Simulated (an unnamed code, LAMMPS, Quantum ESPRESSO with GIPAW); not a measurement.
# From local structure to NMR parameters in B8Li6O15

The model is a borate glass of 29 atoms, B8Li6O15, relaxed by DFT.

```xyz
29
Lattice="6.5022 0.0000 0.0000 0.0000 6.5022 0.0000 0.0000 0.0000 6.5022" Properties=species:S:1:pos:R:3 pbc="T T T"
B     3.1551    1.6744    1.5443
B     4.0584    4.2906    1.4977
B     0.0380    3.5362    1.1427
B     3.9065   -0.0071    6.4674
B     3.9904    0.7498    3.8375
B     1.1384    3.2058    5.3246
B     3.3975    3.9453    3.9591
B    -0.0304    0.8437    4.5178
Li    5.5263    5.1344    5.4760
Li    2.0436    5.9778    3.4157
Li    1.8472    5.6043    5.9575
Li    6.1497    0.8425    1.5461
Li    4.5627    2.3599    5.9901
Li    5.8443    3.0090    3.2538
O     3.7345    2.8472    1.1542
O     0.5366    2.0711    4.8859
O     0.5341    3.9639    6.3564
O     0.4983    2.4632    1.7582
O     3.0787    1.1936    2.8779
O     3.4816    0.0192    4.8684
O     5.3343    1.0392    3.6361
O     3.2733    4.6094    2.7293
O     4.5439    3.5576    4.5184
O     2.7729    0.7851    0.5605
O     0.5540    6.1606    4.5844
O     3.6914    5.0980    0.3469
O     5.5506    4.3532    1.7266
O     2.1562    3.8257    4.6634
O     5.1783    0.5496    0.0323
```

Atoms are numbered through the whole cell, in this order.

```csv
atom,surroundings,further,mean bond (Å),bridge angle (°)
B1,B[3],next 3 B,1.388,133
B2,B[4],next 4 B,1.494,134
B3,B[3],next 2 B,1.392,128
B4,B[4],next 3 B,1.504,126
B5,B[3],next 3 B,1.383,132
B6,B[3],next 3 B,1.379,154
B7,B[3],next 2 B,1.389,141
B8,B[3],next 2 B,1.392,153
Li9,Li[6],-,2.216,-
Li10,Li[5],-,2.110,-
Li11,Li[6],-,2.137,-
Li12,Li[3],-,1.972,-
Li13,Li[3],-,1.936,-
Li14,Li[5],-,2.044,-
```

Estimate the calculated NMR parameters of the sites listed (PBE; shieldings by GIPAW, field gradients by a separate PAW run).

Reference lines, from the same functional and files: 7Li: δ = (88.01 − σ), zero at aqueous Li+, fitted to 7 measured sites in Li2CO3, Li2O, Li2S, Li2Si2O5, Li3PO4, LiF and SrLi2SiO4, with a scatter of 0.55 ppm (standard error over the points kept); 11B: δ = (94.1 − σ) / 0.982, zero at BF3·OEt2, fitted to 4 measured sites in BN, Ca(BH4)2, CaB2Si2O8 and Na2Al2B2O7, with a scatter of 0.18 ppm (standard error over the points kept). Those crystals were relaxed in atoms and cell by the unnamed code on the PAW set used for this model (soft_2). The σ that goes into the lines is σ_iso plus the shape term of a spherical sample, 8.2 ppm here. NaBH4 (an ordered model of a disordered phase, 8 ppm off the line) was left out of the boron fit. Of the shifts, some of 7Li (fitted from -0.65 to 2.8 ppm) lie beyond the fitted range, where the error can exceed the scatter.

σ_iso holds no macroscopic shape term. C_Q is for 7Li and 11B.

```csv
atom,σ_iso (ppm),span (ppm),δ_iso (ppm),C_Q (MHz),η_Q
B1,71.6,20.3,14.6,2.70,0.32
B2,88.4,18.5,-2.6,-0.61,0.98
B3,68.4,66.4,17.8,2.37,0.71
B4,82.1,27.8,3.8,1.37,0.96
B5,74.0,25.1,12.2,2.19,0.33
B6,77.9,14.5,8.1,2.13,0.14
B7,71.7,62.4,14.5,2.35,0.70
B8,75.8,72.0,10.2,2.29,0.75
Li9,81.88,5.4,-2.07,0.172,0.82
Li10,81.26,12.5,-1.45,0.295,0.58
Li11,81.89,10.4,-2.08,0.238,0.38
Li12,80.72,16.7,-0.91,0.380,0.67
Li13,80.28,14.6,-0.47,-0.414,0.77
Li14,79.97,12.6,-0.16,0.353,0.80
```

The 7Li shift falls as the mean bond lengthens (correlation -0.82 over 6 atoms). Higher coordination shields B: the mean shift drops by 12 ppm for each further neighbour. Planar BO3 has the far larger coupling (P_Q 2.4 against 1.1 MHz), which broadens its line and pulls it towards the narrow BO4 line, the more so the weaker the magnet. Over the 6 sites of class B[3], δ_iso falls with the mean bridging angle, by 0.27 ppm for each degree (correlation -0.85; few points, so a rough guide). The shares of structural units belong to this one small cell, cooled at 100 K/ps, and are not those of a real glass; strain and the lack of motion tend to raise C_Q of tetrahedral and modifier sites. Four-coordinate boron with a non-bridging oxygen, which this model holds, is rare in real glasses and comes from the quench potential. The cell's shape was held, which leaves principal stresses that differ by up to 7.4 GPa. The response used a single k-point, (¼, ¼, ¼). In tests on three oxide cells of about 25 atoms that left errors of 1 to 3.5 ppm on Si and Al, under 1 ppm on B, Li and H and 5 to 12 ppm on O (r.m.s., against a shifted 2×2×2 mesh); other nuclei were not tested. Spans missed by up to 10 ppm on Si and Al and by tens of ppm on O, so none are given for anions.

Measured cost of this study's runs, whether or not they are used above (Li6B8O15, 29 atoms), on shared hosts:

| program | run | level | k-mesh | cutoff | hardware | wall time |
| --- | --- | --- | --- | --- | --- | --- |
| unnamed code | cell relaxation | PBE | 2×2×2 | 420 eV | 4 threads of Arm Neoverse V2 | 34 s |
| unnamed code | SCF and fields at the nuclei | PBE | 2×2×2 | 420 eV | 2 threads of Intel Xeon at 2.30GHz | 8 s |

Each time is that of one step. Some steps read the files of earlier runs, which need not all be listed here.

[Logs are printed without paths, hosts, clocks, repeated set-up lines and the standing remarks that a program may print on its own settings, such as how far it seeks lower states.]

[Hosts, paths, dates, database ids (printed as entryN), source tags and the programs' standing remarks are cut or masked in the printed files.]

[Where a shifted k mesh is named, it is that of the shielding runs; field gradients and relaxations by the unnamed code can have run on the unshifted mesh.]

[This study's Quantum ESPRESSO runs used a patched development version (8.0dev).]
